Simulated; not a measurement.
**CSeO (built on the sites of a database entry of CSO): phonons and vibrational spectra**

Aim: the vibrations of CSeO (built on the sites of a database entry of CSO), their spectra, and whether the structure is stable.

Program: an electronic-structure code. Level of theory: DFT PBEsol, scalar-relativistic, plane waves, norm-conserving pseudopotentials. Results are calculated unless marked as measured.

This is a report of a sequence of runs, with most program output left out.

The structure was built from a prototype and need not be the compound's stable phase.

## (1) Starting point

The structure is trigonal, space group R3m (No. 160). The conventional cell has a = 7.069 Å, b = 7.069 Å, c = 6.514 Å, α = 90.00°, β = 90.00°, γ = 120.00°. C has 1 O at 1.26 Å and 1 Se at 1.67 Å nearest. Nearest to Se lie 1 C at 1.67 Å. O has 1 C at 1.26 Å nearest. Farther neighbours and most contacts between anions are not listed.

## (2) Coarse relaxation

A rough relaxation comes first, because large forces or stress need no tight tolerances yet.

Input file input.yaml:

```yaml
crystal:
  lattice:
    - [3.53468, 2.04075, 2.17138]
    - [-3.53468, 2.04075, 2.17138]
    - [0.0, -4.0815, 2.17138]
  atoms:
    - { symbol: C, position: [0.797703, 0.797703, 0.797703] }
    - { symbol: Se, position: [0.541004, 0.541004, 0.541004] }
    - { symbol: O, position: [0.991493, 0.991493, 0.991493] }
kpoints:
  mp_grid: { grid: [6, 6, 6] }
hamiltonian:
  xc: pbesol
  pseudopotentials: { kind: nc }
scf:
  occupations: { method: gaussian, width: 0.1 }
output:
  forces: true
  stress: true
  eigenvalues: true
relax:
  adjacent_minimum: "off"
  f_tol: 0.05
  max_steps: 80
  cell: { stress_tol: 0.5 }
```

Started as:

```console
> dft run input.yaml --threads 4 --pin off --max-ram 7168MiB --backend cpu --events-out ev --progress --plain --runs-dir out
```

It took 37 s on 4 threads of Arm Neoverse V2, shared host; peak memory 0.65 GiB.

The steps of the relaxation:

| step | energy less that of the first step (eV) | largest force component (eV/Å) | pressure (GPa) | volume (Å³) |
| --- | --- | --- | --- | --- |
| 1 | 0.0000 | 7.4359 | -4.01 | 93.98 |
| 2 | -0.3409 | 2.9214 | -0.97 | 91.98 |
| 3 | -0.3773 | 0.9513 | 0.68 | 90.20 |
| 4 | -0.3843 | 0.0410 | -0.25 | 88.96 |
| 5 | -0.3872 | 0.0818 | -0.28 | 87.08 |
| 6 | -0.3900 | 0.3303 | 0.54 | 79.68 |
| 7 | -0.3915 | 0.0436 | -0.15 | 83.22 |
| 8* | -0.3911 | 0.0433 | -0.16 | 83.22 |

Relaxation steps marked * repeat the geometry before them on a plane-wave basis chosen anew for their cell, so energy and pressure can jump there.

Forces are held to the 6 operations that the run works with; a distortion that breaks them can't arise in this run.

| conventional cell, symmetrised | before | after | change |
| --- | --- | --- | --- |
| a (Å) | 7.069 | 6.887 | -2.6 % |
| b (Å) | 7.069 | 6.887 | -2.6 % |
| c (Å) | 6.514 | 6.079 | -6.7 % |
| volume (Å³/atom) | 31.33 | 27.74 | -11.4 % |

The atoms that moved most (Å, as changes of fractional coordinates times the final cell):

| atom | dx | dy | dz | length |
| --- | --- | --- | --- | --- |
| Se2 | 0.000 | 0.000 | -0.095 | 0.095 |
| C1 | 0.000 | 0.000 | 0.054 | 0.054 |
| O3 | 0.000 | 0.000 | 0.041 | 0.041 |

Final coordinates:

```
C Se O
1.0
     3.44332    1.98800    2.02624
    -3.44332    1.98800    2.02624
     0.00000   -3.97601    2.02624
C Se O
1 1 1
Direct
  0.80662 0.80662 0.80662
  0.52534 0.52534 0.52534
  0.99824 0.99824 0.99824
```

This step gave:

- pressure: -0.1595 GPa
- gap on the k-mesh: 4.194 eV
- volume per atom: 27.74 Å³
- direct gap on mesh: 4.293 eV

In this step the volume went from 31.33 to 27.74 Å³/atom.

## (3) Bringing the structure to rest

The cell and atoms are relaxed, since residual forces and stress would shift the frequencies.

Input file input.yaml:

```yaml
crystal:
  lattice:
    - [3.4433244328, 1.9880042882, 2.0262389584]
    - [-3.4433244328, 1.9880042882, 2.0262389584]
    - [0.0, -3.9760085764, 2.0262389584]
  atoms:
    - { symbol: C, position: [0.8066238301, 0.8066238301, 0.8066238301] }
    - { symbol: Se, position: [0.5253375738, 0.5253375738, 0.5253375738] }
    - { symbol: O, position: [0.9982385961, 0.9982385961, 0.9982385961] }
kpoints:
  mp_grid: { grid: [6, 6, 6] }
hamiltonian:
  xc: pbesol
  pseudopotentials: { kind: nc }
scf:
  occupations: { method: gaussian, width: 0.02 }
output:
  forces: true
  stress: true
  eigenvalues: true
  write_density: true
  write_potential: true
  elf: true
  volumetric_format: npy
relax:
  adjacent_minimum: "off"
  f_tol: 0.005
  max_steps: 80
  cell: { stress_tol: 0.05 }
```

Wall time 32 s (4 threads); peak memory 0.61 GiB; 2.1 min of CPU time.

Relaxation path:

| step | energy less that of the first step (eV) | largest force component (eV/Å) | pressure (GPa) | volume (Å³) |
| --- | --- | --- | --- | --- |
| 1 | 0.0000 | 0.0433 | -0.16 | 83.22 |
| 2 | -0.0006 | 0.0036 | -0.10 | 82.48 |
| 3 | -0.0018 | 0.0693 | 0.09 | 79.05 |
| 4 | -0.0021 | 0.0248 | 0.03 | 78.95 |
| 5 | -0.0026 | 0.0394 | -0.04 | 77.47 |
| 6 | -0.0027 | 0.0111 | -0.01 | 77.38 |
| 7 | -0.0027 | 0.0008 | 0.00 | 77.37 |
| 8* | -0.0024 | 0.0008 | -0.01 | 77.37 |

Relaxation steps marked * repeat the geometry before them on a plane-wave basis chosen anew for their cell, so energy and pressure can jump there.

Forces are held to the 6 operations that the run works with; a distortion that breaks them can't arise in this run.

| conventional cell, symmetrised | before | after | change |
| --- | --- | --- | --- |
| a (Å) | 6.887 | 6.670 | -3.1 % |
| b (Å) | 6.887 | 6.670 | -3.1 % |
| c (Å) | 6.079 | 6.025 | -0.9 % |
| volume (Å³/atom) | 27.74 | 25.79 | -7.0 % |

The atoms that moved most (Å, as changes of fractional coordinates times the final cell):

| atom | dx | dy | dz | length |
| --- | --- | --- | --- | --- |
| Se2 | 0.000 | 0.000 | -0.013 | 0.013 |
| O3 | 0.000 | 0.000 | 0.011 | 0.011 |

Final coordinates:

```
C Se O
1.0
     3.33489    1.92540    2.00837
    -3.33489    1.92540    2.00837
     0.00000   -3.85080    2.00837
C Se O
1 1 1
Direct
  0.80689 0.80689 0.80689
  0.52316 0.52316 0.52316
  0.00014 0.00014 0.00014
```

This step gave:

- pressure: -0.009374 GPa
- gap on the k-mesh: 4.090 eV
- volume per atom: 25.79 Å³
- direct gap on mesh: 4.223 eV

Valence density in the ac plane of the conventional cell at fractional y = 0.000, with atoms of C and Se and O within 0.2 Å of it. It is the smooth field of the valence electrons, not physical close to the nuclei.

Ten steps, logarithmic in the rise over the least value, from '_' (0 e/Å³) to '@' (13 e/Å³), each cell a mean:
```
%%**--..________________________::++##
##++--..________________________::==**
++++--..________________________::==++
++++--..________________________::==++
++==--..______________________..::==++
++==--..______________________..::==++
@@##--::..____________________..--++%%
%%@@++::..____________________::--##@@
@@@@==::..____________________..--##@@
%%**--::______________________..::==##
----::..________________________..::--
....______________________________....
______________________________________
....________________________________..
==--..____________________________::--
##++--..________________________..==**
%%##==..________________________::++%%
```
Columns run along a (6.7 Å), rows up along c (6.0 Å), edges of the conventional cell, whose origin can differ from the input's. Atoms in or near the plane, at fractional coordinates: C at (0.00, 0.81), Se at (0.00, 0.52), O at (0.00, 0.00).

ELF in the ac plane of the conventional cell at fractional y = 0.000, with atoms of C and Se and O within 0.2 Å of it. It is the smooth field of the valence electrons, not physical close to the nuclei.

Ten even steps from '_' (0.00) to '@' (0.87), each cell a mean:
```
**%%##==______________________::**%%##
@@%%**--________........______..==##@@
--****--________........______..++**==
::**##==..____________________::**##==
%%@@%%++::__________________..==##%%@@
++**##**==..________________::++**##++
==--++%%**::______________..==####----
..==++@@%%--______________..**@@##----
::==++@@%%--______________..**@@%%==--
--==%%@@**..________________==%%@@++--
**##%%##--__________________..++%%%%**
======::______________________..--====
______________________________________
--::..____________________________..--
@@%%++::________________________==##@@
@@@@%%==______________________::##@@@@
==%%%%++..____________________::##@@**
```
Columns run along a (6.7 Å), rows up along c (6.0 Å), edges of the conventional cell, whose origin can differ from the input's. Atoms in or near the plane, at fractional coordinates: C at (0.00, 0.81), Se at (0.00, 0.52), O at (0.00, 0.00).

Electrostatic potential energy in the ac plane of the conventional cell at fractional y = 0.000, with atoms of C and Se and O within 0.2 Å of it. With pseudopotentials it is smooth inside the atoms' cores, unlike the true potential.

Values in eV, 9 rows by 16 columns, each cell a mean:
```
-46 -14   3   6   7   7   7   7   7   7   7   7   6   5  -4 -35
-59 -26   0   5   6   7   7   7   7   7   7   7   6   3 -11 -51
-29 -10   2   5   7   7   7   7   7   7   7   7   6   4  -4 -22
-52 -32  -3   5   7   7   7   7   7   7   7   7   6   1 -19 -47
-60 -42  -6   4   6   7   7   7   7   7   7   7   6   0 -26 -57
-16  -6   2   6   7   7   7   7   7   7   7   7   6   4  -2 -13
  4   5   6   7   7   7   7   7   7   7   7   7   7   6   5   5
  3   5   7   7   7   7   7   6   6   7   7   7   7   7   6   4
-47 -14   5   7   7   7   7   7   7   7   7   7   7   6  -2 -37
```
Columns run along a (6.7 Å; values clipped at the 3rd and 97th percentile), rows up along c (6.0 Å), edges of the conventional cell, whose origin can differ from the input's. Atoms in or near the plane, at fractional coordinates: C at (0.00, 0.81), Se at (0.00, 0.52), O at (0.00, 0.00).

In this step the volume went from 27.74 to 25.79 Å³/atom.

## (4) Relaxing to small forces for the phonons

Phonons need a cell at rest on their own settings, so the relaxation is repeated with tight tolerances on forces and stress on the k mesh and occupations of the first response run.

Input file input.yaml:

```yaml
crystal:
  lattice:
    - [3.3348914292, 1.9254004644, 2.0083679804]
    - [-3.3348914292, 1.9254004644, 2.0083679804]
    - [0.0, -3.8508009288, 2.0083679804]
  atoms:
    - { symbol: C, position: [0.8068918496, 0.8068918496, 0.8068918496] }
    - { symbol: Se, position: [0.5231643836, 0.5231643836, 0.5231643836] }
    - { symbol: O, position: [1.0001437669, 1.0001437669, 1.0001437669] }
kpoints:
  mp_grid: { grid: [6, 6, 6] }
hamiltonian:
  xc: pbesol
  pseudopotentials: { kind: nc }
scf:
  occupations: { method: fixed }
output:
  forces: true
  stress: true
  eigenvalues: true
relax:
  adjacent_minimum: "off"
  f_tol: 0.001
  max_steps: 60
  cell: { stress_tol: 0.01 }
```

Wall time 8.3 s (4 threads); peak memory 0.57 GiB.

Little changed from the start: no atom moved by 0.005 Å and no cell edge by 0.1 %.

This step gave:

* pressure: -0.009375 GPa

The largest force component left is 0.76 meV/Å and the pressure is -0.009 GPa, within the tolerances set. The cell now holds 25.79 Å³/atom.

## (5) Modes at Γ

The zone centre comes first: it holds the modes that light can see, as far as symmetry allows. The response to a homogeneous field gives the Born charges and the dielectric tensor, and its change with displacement the Raman tensors.

input.yaml, as its differences from that of step 4:

```diff
@@ -17,9 +17,7 @@
 output:
-  forces: true
-  stress: true
   eigenvalues: true
-relax:
-  adjacent_minimum: "off"
-  f_tol: 0.001
-  max_steps: 60
-  cell: { stress_tol: 0.01 }
+phonons:
+  method: dfpt
+  dielectric: true
+  rigid_motions: translations
+  raman: true
```

Wall time 4.1 min (4 threads); peak memory 1.9 GiB.

This step gave:

```
sum-rule residual before enforcement                    : 6.08e-4 eV/Å²
miss of the charge sum rule                             : 6.06e-5 e
point group                                             : 3m
highest optical mode at the zone centre (no LO-TO term) : 1987 cm⁻¹
lowest optical zone-centre mode                         : 61.59 cm⁻¹
mean high-frequency dielectric constant                 : 2.534
largest Born charge (third of the trace)                : 1.144 e
mean static dielectric constant                         : 2.722
top of the zone-centre spectrum with the field          : 2055 cm⁻¹
```

Without the LO-TO term. Patterns of degenerate modes are one choice out of their space. Modes at Γ, with each element's share of the kinetic energy:

| mode | frequency (cm⁻¹) | symmetry | C % | Se % | O % |
| --- | --- | --- | --- | --- | --- |
| 1 | 0.0 | acoustic | 11 | 74 | 15 |
| 2 | 0.0 | acoustic | 11 | 74 | 15 |
| 3 | 0.0 | acoustic | 11 | 74 | 15 |
| 4 | 61.6 | E | 10 | 24 | 66 |
| 5 | 61.6 | E | 10 | 24 | 66 |
| 6 | 449.4 | E | 78 | 2 | 19 |
| 7 | 449.4 | E | 78 | 2 | 19 |
| 8 | 656.7 | A1 | 24 | 26 | 50 |
| 9 | 1986.7 | A1 | 65 | 0 | 35 |

Displacements in mode 4 (61.6 cm⁻¹), the largest set to 1:
```
C1   0.00  0.46  0.00
Se2  0.00 -0.27  0.00
O3   0.00  1.00  0.00
```

Displacements in mode 9 (1986.7 cm⁻¹), the largest set to 1:
```
C1   0.00  0.00  1.00
Se2  0.00  0.00 -0.02
O3   0.00  0.00 -0.64
```

Optical modes at the zone centre, without and with the macroscopic field of the longitudinal modes; each column is sorted by frequency, so a row need not hold one and the same mode. Modes with and without the field, by row:

| rank among optical modes | no field (cm⁻¹) | q along (1, 0, 0) (cm⁻¹) | q along (0, 0, 1) (cm⁻¹) |
| --- | --- | --- | --- |
| 1 | 61.6 | 61.6 | 61.6 |
| 2 | 61.6 | 63.9 | 61.6 |
| 3 | 449.4 | 449.4 | 449.4 |
| 4 | 449.4 | 449.5 | 449.4 |
| 5 | 656.7 | 656.7 | 656.9 |
| 6 | 1987 | 1987 | 2055 |

Born charge (rows field, columns displacement) (e), principal values of the symmetric part by kind of site:

| atom | atoms with these values | low | middle | high | mean |
| --- | --- | --- | --- | --- | --- |
| C1 | 1 | 0.02 | 0.02 | 3.39 | 1.14 |
| Se2 | 1 | -0.67 | 0.11 | 0.11 | -0.15 |
| O3 | 1 | -2.72 | -0.13 | -0.13 | -1.00 |

In full for Se2:

```
 0.11  0.00  0.00
 0.00  0.11  0.00
 0.00  0.00 -0.67
```

High-frequency dielectric tensor:

```
2.16 0.00 0.00
0.00 2.16 0.00
0.00 0.00 3.29
```

Static dielectric tensor (ions relaxed, fixed cell):

```
2.32 0.00 0.00
0.00 2.32 0.00
0.00 0.00 3.52
```

Transverse modes. Lines of the infrared spectrum (strongest = 100):

| position (cm⁻¹) | label | relative intensity |
| --- | --- | --- |
| 62 | E | 0.1 |
| 449 | E | 0.0 |
| 657 | A1 | 0.1 |
| 1987 | A1 | 100 |

Activity x (w_L - w)^4 (n + 1)/w, 532 nm, 300 K; modes without the macroscopic field alone. Raman lines, with heights relative to the strongest:

| position (cm⁻¹) | label | relative intensity |
| --- | --- | --- |
| 62 | E | 100 |
| 449 | E | 3.6 |
| 657 | A1 | 16 |
| 1987 | A1 | 3.2 |

Static second-order susceptibility (pm/V), twice the coefficient d of second-harmonic generation. Second order susceptibility, by row:

| field along | xx | yy | zz | yz | xz | xy |
| --- | --- | --- | --- | --- | --- | --- |
| x | 0 | 0 | 0 | 0 | 2.95 | -1.86 |
| y | -1.86 | 1.86 | 0 | 2.95 | 0 | 0 |
| z | 2.95 | 2.95 | 1.56 | 0 | 0 | 0 |

Before it was imposed, the acoustic sum rule was missed by 6.1e-4 eV/Å² and the charge sum rule by 6.1e-5 e. Small misses are needed for a sound result but don't prove that mesh and cutoff are converged. The lowest optical mode is real, 61.6 cm⁻¹.

(Part 1 of 2 ends here.)

[Logs are printed without paths, hosts, clocks, repeated set-up lines and the standing remarks that a program may print on its own settings, such as how far it seeks lower states.]

[Hosts, paths, dates, database ids (printed as entryN), source tags and the programs' standing remarks are cut or masked in the printed files.]
